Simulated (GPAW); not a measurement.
# The basis that the transmission of a carbon nanotube (5, 5); one C replaced by Si needs, part 2 of 3

Aim: T(E), conductance and thermopower of a carbon nanotube (5, 5); one C replaced by Si, and what cheaper settings cost in accuracy.

GPAW 26.7.0; GPAW LCAO, PAW setups; Landauer transmission from Green's functions with principal layers (ASE), zero bias.

So far, transmission at the Fermi level (one spin): step 2 (single-zeta polarised basis) 1.97.

### Step 3. GPAW, sz, basis sz(dzp)

The minimal basis is the cheapest rung: no second zeta and no polarisation.

run.py reads:

```python
import json
import numpy as np
from ase import Atoms
from ase.transport.calculators import TransportCalculator
from gpaw import GPAW, FermiDirac
from gpaw.lcao.tools import get_lcao_hamiltonian
from scipy.linalg import eigh

# The junction with lead layers at both ends, along the third cell vector
device = Atoms(
    ['C', 'C', 'C', 'C', 'C', 'C', 'C', 'C', 'C', 'C', 'C', 'C', 'C', 'C', 'C', 'C', 'C', 'C', 'C', 'C', 'C', 'C', 'C', 'C', 'C', 'C', 'C', 'C', 'C', 'C', 'C', 'C', 'C', 'C', 'C', 'C', 'C', 'C', 'C', 'C', 'C', 'C', 'C', 'C', 'C', 'C', 'C', 'C', 'C', 'C', 'C', 'C', 'C', 'C', 'C', 'C', 'C', 'C', 'C', 'C', 'C', 'C', 'C', 'C', 'C', 'C', 'C', 'C', 'C', 'C', 'C', 'C', 'C', 'C', 'C', 'C', 'C', 'C', 'C', 'C', 'C', 'C', 'C', 'C', 'C', 'C', 'C', 'C', 'C', 'C', 'C', 'C', 'C', 'C', 'C', 'C', 'C', 'C', 'C', 'C', 'C', 'C', 'C', 'C', 'C', 'C', 'C', 'C', 'C', 'C', 'C', 'C', 'C', 'Si', 'C', 'C', 'C', 'C', 'C', 'C', 'C', 'C', 'C', 'C', 'C', 'C', 'C', 'C', 'C', 'C', 'C', 'C', 'C', 'C', 'C', 'C', 'C', 'C', 'C', 'C', 'C', 'C', 'C', 'C', 'C', 'C', 'C', 'C', 'C', 'C', 'C', 'C', 'C', 'C', 'C', 'C', 'C', 'C', 'C', 'C', 'C', 'C', 'C', 'C', 'C', 'C', 'C', 'C', 'C', 'C', 'C', 'C', 'C', 'C', 'C', 'C', 'C', 'C', 'C', 'C', 'C', 'C', 'C', 'C', 'C', 'C', 'C', 'C', 'C', 'C', 'C', 'C', 'C', 'C', 'C', 'C', 'C', 'C', 'C', 'C', 'C', 'C', 'C', 'C', 'C', 'C', 'C', 'C', 'C', 'C', 'C', 'C', 'C', 'C', 'C', 'C', 'C', 'C', 'C', 'C', 'C', 'C', 'C', 'C', 'C', 'C', 'C', 'C', 'C', 'C', 'C', 'C', 'C', 'C', 'C', 'C', 'C', 'C', 'C', 'C'],
    positions=[
        [4.07408, 8.09482, 0.61488],
        [4.64743, 9.38259, 0.61488],
        [4.64743, 5.39741, 0.61488],
        [5.69500, 4.45417, 0.61488],
        [7.03565, 10.76143, 0.61488],
        [8.43757, 10.61408, 0.61488],
        [8.43757, 4.16592, 0.61488],
        [9.65835, 4.87074, 0.61488],
        [10.48692, 8.76884, 0.61488],
        [10.78000, 7.39000, 0.61488],
        [4.00000, 7.39000, 1.84463],
        [4.29308, 6.01116, 1.84463],
        [5.12165, 9.90926, 1.84463],
        [6.34243, 10.61408, 1.84463],
        [6.34243, 4.16592, 1.84463],
        [7.74435, 4.01857, 1.84463],
        [9.08500, 10.32583, 1.84463],
        [10.13257, 9.38259, 1.84463],
        [10.13257, 5.39741, 1.84463],
        [10.70592, 6.68518, 1.84463],
        [4.07408, 8.09482, 3.07439],
        [4.64743, 9.38259, 3.07439],
        [4.64743, 5.39741, 3.07439],
        [5.69500, 4.45417, 3.07439],
        [7.03565, 10.76143, 3.07439],
        [8.43757, 10.61408, 3.07439],
        [8.43757, 4.16592, 3.07439],
        [9.65835, 4.87074, 3.07439],
        [10.48692, 8.76884, 3.07439],
        [10.78000, 7.39000, 3.07439],
[... 204 atom lines left out ...]
        [6.34243, 4.16592, 28.89927],
        [7.74435, 4.01857, 28.89927],
        [9.08500, 10.32583, 28.89927],
        [10.13257, 9.38259, 28.89927],
        [10.13257, 5.39741, 28.89927],
        [10.70592, 6.68518, 28.89927]],
    cell=[[14.78, 0.0, 0.0], [0.0, 14.78, 0.0], [0.0, 0.0, 29.51415]],
    pbc=True)

# One principal layer of the lead: the first 60 atoms of the device
lead = Atoms(
    ['C', 'C', 'C', 'C', 'C', 'C', 'C', 'C', 'C', 'C', 'C', 'C', 'C', 'C', 'C', 'C', 'C', 'C', 'C', 'C', 'C', 'C', 'C', 'C', 'C', 'C', 'C', 'C', 'C', 'C', 'C', 'C', 'C', 'C', 'C', 'C', 'C', 'C', 'C', 'C', 'C', 'C', 'C', 'C', 'C', 'C', 'C', 'C', 'C', 'C', 'C', 'C', 'C', 'C', 'C', 'C', 'C', 'C', 'C', 'C'],
    positions=[
        [4.07408, 8.09482, 0.61488],
        [4.64743, 9.38259, 0.61488],
        [4.64743, 5.39741, 0.61488],
        [5.69500, 4.45417, 0.61488],
        [7.03565, 10.76143, 0.61488],
        [8.43757, 10.61408, 0.61488],
        [8.43757, 4.16592, 0.61488],
        [9.65835, 4.87074, 0.61488],
        [10.48692, 8.76884, 0.61488],
        [10.78000, 7.39000, 0.61488],
        [4.00000, 7.39000, 1.84463],
        [4.29308, 6.01116, 1.84463],
        [5.12165, 9.90926, 1.84463],
        [6.34243, 10.61408, 1.84463],
        [6.34243, 4.16592, 1.84463],
        [7.74435, 4.01857, 1.84463],
        [9.08500, 10.32583, 1.84463],
        [10.13257, 9.38259, 1.84463],
        [10.13257, 5.39741, 1.84463],
        [10.70592, 6.68518, 1.84463],
        [4.07408, 8.09482, 3.07439],
        [4.64743, 9.38259, 3.07439],
        [4.64743, 5.39741, 3.07439],
        [5.69500, 4.45417, 3.07439],
        [7.03565, 10.76143, 3.07439],
        [8.43757, 10.61408, 3.07439],
        [8.43757, 4.16592, 3.07439],
        [9.65835, 4.87074, 3.07439],
        [10.48692, 8.76884, 3.07439],
        [10.78000, 7.39000, 3.07439],
        [4.00000, 7.39000, 4.30415],
        [4.29308, 6.01116, 4.30415],
        [5.12165, 9.90926, 4.30415],
        [6.34243, 10.61408, 4.30415],
        [6.34243, 4.16592, 4.30415],
        [7.74435, 4.01857, 4.30415],
        [9.08500, 10.32583, 4.30415],
        [10.13257, 9.38259, 4.30415],
        [10.13257, 5.39741, 4.30415],
        [10.70592, 6.68518, 4.30415],
        [4.07408, 8.09482, 5.53390],
        [4.64743, 9.38259, 5.53390],
        [4.64743, 5.39741, 5.53390],
        [5.69500, 4.45417, 5.53390],
        [7.03565, 10.76143, 5.53390],
        [8.43757, 10.61408, 5.53390],
        [8.43757, 4.16592, 5.53390],
        [9.65835, 4.87074, 5.53390],
        [10.48692, 8.76884, 5.53390],
        [10.78000, 7.39000, 5.53390],
        [4.00000, 7.39000, 6.76366],
        [4.29308, 6.01116, 6.76366],
        [5.12165, 9.90926, 6.76366],
        [6.34243, 10.61408, 6.76366],
        [6.34243, 4.16592, 6.76366],
        [7.74435, 4.01857, 6.76366],
        [9.08500, 10.32583, 6.76366],
        [10.13257, 9.38259, 6.76366],
        [10.13257, 5.39741, 6.76366],
        [10.70592, 6.68518, 6.76366]],
    cell=[[14.78, 0.0, 0.0], [0.0, 14.78, 0.0], [0.0, 0.0, 7.37854]],
    pbc=True)

settings = dict(mode='lcao', basis='sz(dzp)', xc='PBE', h=0.2,
                occupations=FermiDirac(0.1), maxiter=250,
                mixer=dict(beta=0.1, nmaxold=8, weight=100.0),
                convergence=dict(density=0.0001))
energies = np.arange(-2, 2 + 1e-9, 0.05)
eta = 0.0001
n1, n2 = 1, 1
# k and -k transmit alike, so half of the mesh across the current serves
mesh = [(i, j) for i in range(n1) for j in range(n2) if (i, j) <= (-i % n1, -j % n2)]
weights = np.array([1 if (i, j) == (-i % n1, -j % n2) else 2 for i, j in mesh]) / (n1 * n2)


def ground_state(atoms, size, txt):
    atoms.calc = GPAW(kpts={'size': size, 'gamma': True}, symmetry={'tolerance': 1e-3}, txt=txt, **settings)
    atoms.get_potential_energy()
    return atoms.calc.get_fermi_level()


def blocks(atoms, fermi, points, nz, cells):
    """H - E_F S and S between cell 0 and the cells above it, at each point across the current."""
    kz = np.arange(nz) / nz
    calc = atoms.calc.fixed_density(kpts=[(*k, z) for k in points for z in kz], symmetry='off', txt=None)
    H, S = get_lcao_hamiltonian(calc)
    H = (H - fermi * S).reshape(len(H), len(points), nz, *S.shape[1:])
    S = S.reshape(H.shape[1:])
    phases = [np.exp(-2j * np.pi * kz * R) / nz for R in cells]
    return [(np.einsum('skzij,z->ksij', H, p), np.einsum('kzij,z->kij', S, p)) for p in phases]


def pair(a, b):
    return np.block([[a, b], [b.T.conj(), a]])


def count_channels(h, s, cells, nk=240):
    """Half the number of times that the lead's bands cross each energy, unfolded to its shortest repeat."""
    b = len(h) // cells
    bands = []
    for k in (np.arange(nk + 1) + 0.5) / nk:
        hk, sk = h[:b, :b].copy(), s[:b, :b].copy()
        for R in range(1, cells):
            phase, block = np.exp(2j * np.pi * k * R), slice(R * b, (R + 1) * b)
            hk += h[:b, block] * phase + (h[:b, block] * phase).T.conj()
            sk += s[:b, block] * phase + (s[:b, block] * phase).T.conj()
        w, u = eigh(sk)
        x = u[:, w > 1e-5] / w[w > 1e-5]**0.5  # drop near-dependent combinations
        bands.append(np.r_[eigh(x.T.conj() @ hk @ x, eigvals_only=True), [1e9] * (w <= 1e-5).sum()])
    below = np.array(bands)[:, :, None] < energies
    return (below[1:] != below[:-1]).sum((0, 1)) / 2


fermi_lead = ground_state(lead, (1, 1, 15), 'lead.txt')
fermi_device = ground_state(device, (1, 1, 3), 'device.txt')
T, channels, eigen, tail, misfit, shifts = [], [], [], 0.0, 0.0, []
for first in range(0, len(mesh), 1):
    points = [(i / n1, j / n2) for i, j in mesh[first:first + 1]]
    (H0k, S0k), (H1k, S1k), (H2k, _) = blocks(lead, fermi_lead, points, 5, range(3))
    [(Hk, Sk)] = blocks(device, fermi_device, points, 2, [0])
    tail = max(tail, abs(H2k).max())
    for H0, S0, H1, S1, H, S in zip(H0k, S0k, H1k, S1k, Hk, Sk):
        n = len(S0)
        # Shift the lead onto the potential of the device's first layer
        shift = ((H[:, 0, 0] - H0[:, 0, 0]) / S0[0, 0]).real.mean()
        shifts.append(shift)
        misfit = max(misfit, abs(H[:, :n, :n] - H0 - shift * S0).max())
        Tk, Ck, Ek = [], [], []
        for s in range(len(H)):
            t = s % len(H0)  # a lead without moments serves both spins
            h1, s1 = pair(H0[t] + shift * S0, H1[t] + shift * S1), pair(S0, S1)
            leads = dict(h1=h1, s1=s1, energies=energies, eta=eta, eta1=eta, eta2=eta)
            calc = TransportCalculator(h=H[s], s=S, eigenchannels=3, **leads)
            Tk.append(calc.get_transmission())
            Ek.append(np.sort(calc.eigenchannels_ne, axis=0)[::-1])
            Ck.append(count_channels(h1, s1, 6))
        T.append(Tk)
        channels.append(Ck)
        eigen.append(Ek)
T, channels = np.array(T), np.array(channels)
mean, open_channels = np.einsum('kse,k->se', T, weights), np.einsum('kse,k->se', channels, weights)

print(f'basis functions: device {len(S)}, principal layer {n}')
print(f'Fermi level: lead {fermi_lead:.4f} eV, device {fermi_device:.4f} eV; lead shifted by {np.mean(shifts):.4f} eV')
print(f'largest coupling past the next layer {tail:.2e} eV, largest misfit of the first layer {misfit:.3f} eV')
print('  E-E_F (eV)   ' + 'T (one spin)  channels')
for e, t, c in zip(energies, mean.T, open_channels.T):
    print(f'{e:10.3f}  ', *[f'{x:11.4e}' for x in t], *[f'{x:9.4f}' for x in c])

kT = 8.617333e-5 * 500
fine = np.linspace(energies[0], energies[-1], 4001)
both = np.exp(np.interp(fine, energies, np.log(np.maximum(mean.sum(0) * 2 / len(mean), 1e-30))))
fermi = lambda mu: 1 / (1 + np.exp(np.clip((fine - mu) / kT, -200, 200)))
slope = fermi(0) * (1 - fermi(0)) / kT
G = np.trapezoid(both * slope, fine) / 2
seebeck = -np.trapezoid(both * slope * fine, fine) / (2 * G * 500) * 1e6
print(f'conductance at 500 K: {G:.5g} G0 a cell; thermopower {seebeck:.4g} uV/K')
bias = [0.1, 0.2, 0.5, 1.0, 1.5, 2.0]
current = [38.74 * np.trapezoid(both * (fermi(V / 2) - fermi(-V / 2)), fine) for V in bias]
for V, I in zip(bias, current):
    print(f'current from the zero-bias T(E) at {V} V: {I:.5g} uA')
zero = abs(energies).argmin()
json.dump(dict(energies=energies.tolist(), T=mean.tolist(), channels=open_channels.tolist(), G=G, seebeck=seebeck,
               bias=bias, current=current, tail=tail, misfit=misfit, shift=np.mean(shifts), n_device=len(S), n_lead=n,
               fermi=[fermi_lead, fermi_device], energy=device.get_potential_energy(),
               moments=device.get_magnetic_moments().tolist(), mesh=mesh, weights=weights.tolist(),
               T_k=T[:, :, zero].tolist(), eigen=np.array(eigen[0]).tolist()), open('result.json', 'w'))
```

The run is started by

```bash
OMP_NUM_THREADS=1 OPENBLAS_NUM_THREADS=1 python run.py
```

What it wrote:

```text
basis functions: device 960, principal layer 240
Fermi level: lead -3.3167 eV, device -3.2785 eV; lead shifted by -0.0055 eV
largest coupling past the next layer 3.36e-15 eV, largest misfit of the first layer 0.012 eV
  E-E_F (eV)   T (one spin)  [channel counts left out]
    -2.000    4.9058e+00
    -1.950    5.4867e+00
    -1.900    5.6538e+00
    -1.850    5.6923e+00
    -1.800    5.7038e+00
    -1.750    5.7027e+00
    -1.700    5.6921e+00
    -1.650    5.6696e+00
    -1.600    5.6258e+00
    -1.550    5.5274e+00
    -1.500    5.1235e+00
    -1.450    1.7228e+00
    -1.400    1.9308e+00
    -1.350    1.9519e+00
    -1.300    1.9600e+00
    -1.250    1.9644e+00
[...]
1.650    8.9535e+00
     1.700    7.3841e+00
     1.750    9.1569e+00
     1.800    9.1176e+00
     1.850    8.9767e+00
     1.900    8.0152e+00
     1.950    8.2602e+00
     2.000    8.2973e+00
conductance at 500 K: 1.9808 G0 a cell; thermopower -0.006201 uV/K
current from the zero-bias T(E) at 0.1 V: 15.347 uA
current from the zero-bias T(E) at 0.2 V: 30.694 uA
current from the zero-bias T(E) at 0.5 V: 76.729 uA
current from the zero-bias T(E) at 1.0 V: 153.41 uA
current from the zero-bias T(E) at 1.5 V: 230.04 uA
current from the zero-bias T(E) at 2.0 V: 306.61 uA
```

Wall time 7.5 min (1 thread of Arm Neoverse V2, shared host); peak memory 2.7 GiB.

This step gave:

```yaml
conductance: 1.981 G₀
largest_coupling_past_the_next_principal_layer: 3.36e-15 eV
largest_misfit_of_the_first_principal_layer: 0.01203 eV
shift_that_aligns_the_lead: -0.005484 eV
basis_functions_of_the_junction: 960
basis_functions_of_a_principal_layer: 240
transmission_at_the_fermi_level_one_spin: 1.980
```

One spin. Table of transmission, zone mean by energy, zero at the Fermi level:

energy (eV), transmission, zone mean and a bar from the least value:
```
   -2.000       4.91 ############
   -1.800       5.70 ################
   -1.600       5.63 ###############
   -1.400       1.93 
   -1.200       1.97 
   -1.000       1.97 
   -0.800       1.98 
   -0.600       1.98 
   -0.400       1.98 
   -0.200       1.98 
    0.000       1.98 
    0.200       1.98 
    0.400       1.98 
    0.600       1.98 
    0.800       1.98 
    1.000       1.98 
    1.200       1.98 
    1.400       5.59 ###############
    1.600       5.72 ################
    1.650       8.95 #############################
    1.750       9.16 ##############################
    1.800       9.12 ##############################
    2.000       8.30 ##########################
```

Not self-consistent under bias; the bias window is split evenly. Table of current through one cell, from the zero-bias transmission by bias:

```
bias (V)  current through one cell, from the zero-bias transmission (μA)
   0.100                                                            15.3
   0.200                                                            30.7
   0.500                                                            76.7
   1.000                                                             153
   1.500                                                             230
   2.000                                                             307
```

The transmission of the three most open eigenchannels by energy, zero at the Fermi level:

| energy (eV) | channel 1 | channel 2 | channel 3 |
| --- | --- | --- | --- |
| -2.00 | 0.999 | 0.998 | 0.997 |
| -1.85 | 0.999 | 0.998 | 0.997 |
| -1.70 | 0.999 | 0.998 | 0.997 |
| -1.60 | 0.999 | 0.997 | 0.997 |
| -1.45 | 0.998 | 0.725 | 1.7e-6 |
| -1.30 | 0.997 | 0.963 | 1.5e-10 |
| -1.15 | 0.997 | 0.972 | 4.8e-12 |
| -1.05 | 0.997 | 0.975 | 1.0e-12 |
| -0.90 | 0.997 | 0.977 | 0 |
| -0.75 | 0.998 | 0.978 | 0 |
| -0.60 | 0.998 | 0.979 | 0 |
| -0.50 | 0.998 | 0.980 | 0 |
| -0.35 | 0.998 | 0.981 | 0 |
| -0.20 | 0.998 | 0.982 | 0 |
| -0.05 | 0.998 | 0.983 | 0 |
| 0.00 | 0.998 | 0.982 | 0 |
| 0.05 | 0.998 | 0.983 | 0 |
| 0.20 | 0.998 | 0.983 | 0 |
| 0.35 | 0.998 | 0.982 | 0 |
| 0.50 | 0.998 | 0.982 | 0 |
| 0.60 | 0.998 | 0.981 | 0 |
| 0.75 | 0.997 | 0.981 | 0 |
| 0.90 | 0.997 | 0.982 | 2.0e-12 |
| 1.05 | 0.996 | 0.983 | 2.8e-11 |
| 1.15 | 0.995 | 0.985 | 3.8e-10 |
| 1.30 | 0.995 | 0.929 | 0.00262 |
| 1.45 | 0.999 | 0.998 | 0.997 |
| 1.60 | 0.999 | 0.998 | 0.998 |
| 1.70 | 0.998 | 0.998 | 0.997 |
| 1.85 | 0.999 | 0.998 | 0.998 |
| 2.00 | 0.999 | 0.998 | 0.998 |

At the Fermi level the transmission is 1.98. The current reaches 307 μA at 2 V, close to what the ratio of current to bias at 0.1 V would give.

### Step 4. LDA in the szp basis: xc = "LDA"

Back in the szp basis, the functional changes from PBE to LDA, to set the spread between functionals beside that between bases.

run.py: that of step 3 with these lines changed.

```diff
@@ -119,3 +119,3 @@
 
-settings = dict(mode='lcao', basis='sz(dzp)', xc='PBE', h=0.2,
+settings = dict(mode='lcao', basis='szp(dzp)', xc='LDA', h=0.2,
                 occupations=FermiDirac(0.1), maxiter=250,
```

What it wrote:

```text
basis functions: device 2160, principal layer 540
Fermi level: lead -2.8110 eV, device -2.7755 eV; lead shifted by -0.0015 eV
largest coupling past the next layer 3.12e-15 eV, largest misfit of the first layer 0.015 eV
  E-E_F (eV)   T (one spin)  [channel counts left out]
    -2.000    4.8022e+00
    -1.950    4.8295e+00
    -1.900    4.8729e+00
[...]
1.950    8.3035e+00
     2.000    8.3189e+00
conductance at 500 K: 1.9711 G0 a cell; thermopower -0.0349 uV/K
current from the zero-bias T(E) at 0.1 V: 15.272 uA
current from the zero-bias T(E) at 0.2 V: 30.544 uA
current from the zero-bias T(E) at 0.5 V: 76.349 uA
current from the zero-bias T(E) at 1.0 V: 152.62 uA
current from the zero-bias T(E) at 1.5 V: 228.75 uA
current from the zero-bias T(E) at 2.0 V: 304.83 uA
```

Elapsed: 66 min, on 1 thread; peak memory 4.7 GiB.

This step gave:

```
conductance                                    : 1.971 G₀
largest coupling past the next principal layer : 3.12e-15 eV
largest misfit of the first principal layer    : 0.01459 eV
shift that aligns the lead                     : -0.001497 eV
basis functions of the junction                : 2160
basis functions of a principal layer           : 540
transmission at the Fermi level (one spin)     : 1.971
```

One spin. Transmission, zone mean against energy, zero at the Fermi level:

```
energy (eV)  transmission, zone mean
      -2.00                     4.80
      -1.85                     5.24
      -1.70                     5.48
      -1.60                     5.46
      -1.45                     4.93
      -1.30                     1.84
      -1.15                     1.92
      -1.05                     1.94
      -0.90                     1.95
      -0.75                     1.96
      -0.60                     1.96
      -0.50                     1.96
      -0.35                     1.97
      -0.20                     1.97
      -0.05                     1.97
       0.00                     1.97
       0.05                     1.97
       0.20                     1.97
       0.35                     1.97
       0.50                     1.97
       0.60                     1.97
       0.75                     1.97
       0.90                     1.97
       1.05                     1.96
       1.15                     2.05
       1.30                     8.56
       1.45                     8.92
       1.60                     8.72
       1.70                     8.01
       1.85                     8.25
       2.00                     8.32
```

The conductance equals that of the szp run to 0.2 %.

### Step 5. Cost and result by level

Times are for 1 thread of Arm Neoverse V2, shared host. The series side by side:

| no. | run | conductance (G₀) | time | memory (GiB) |
| --- | --- | --- | --- | --- |
| 1 | szp | 1.970 | 64 min | 4.7 |
| 2 | sz | 1.981 | 7.5 min | 2.7 |
| 3 | szp LDA | 1.971 | 66 min | 4.7 |

### Step 6. Comparison

The curves are compared point by point over the common energies.

This step: comparison of transmission and cost over codes and levels (GPAW 26.7.0).

Ladder, by row:

```csv
step,code,T at the Fermi level (sum over the listed spins),conductance (G0),r.m.s. T(E) from the first,wall time (s),peak memory (GiB),threads
szp,GPAW,1.969,1.97,0,3852,4.68,1
sz,GPAW,1.98,1.981,1.302,450.8,2.66,1
szp-LDA,GPAW,1.971,1.971,0.05981,3944,4.7,1
```

The transmission, zone mean, sum over the listed spins by energy, zero at the Fermi level:

```csv
energy (eV),szp,sz,szp-LDA
-2.00,4.81,4.91,4.80
-1.85,5.31,5.69,5.24
-1.70,5.48,5.69,5.48
-1.60,5.44,5.63,5.46
-1.45,4.55,1.72,4.93
-1.30,1.85,1.96,1.84
-1.15,1.92,1.97,1.92
-1.05,1.94,1.97,1.94
-0.90,1.95,1.97,1.95
-0.75,1.96,1.98,1.96
-0.60,1.96,1.98,1.96
-0.50,1.96,1.98,1.96
-0.35,1.97,1.98,1.97
-0.20,1.97,1.98,1.97
-0.05,1.97,1.98,1.97
0.00,1.97,1.98,1.97
0.05,1.97,1.98,1.97
0.20,1.97,1.98,1.97
0.35,1.97,1.98,1.97
0.50,1.97,1.98,1.97
0.60,1.97,1.98,1.97
0.75,1.97,1.98,1.97
0.90,1.97,1.98,1.97
1.05,1.96,1.98,1.96
1.15,1.88,1.98,2.05
1.30,8.57,1.93,8.56
1.45,8.91,5.66,8.92
1.50,8.92,5.69,8.92
1.60,8.78,5.72,8.72
1.70,7.94,7.38,8.01
1.85,8.23,8.98,8.25
2.00,8.30,8.30,8.32
```

(Continued in part 3 of 3.)

[Logs are printed without paths, hosts, clocks, repeated set-up lines and the standing remarks that a program may print on its own settings, such as how far it seeks lower states.]

[Hosts, paths, dates, database ids (printed as entryN), source tags and the programs' standing remarks are cut or masked in the printed files.]
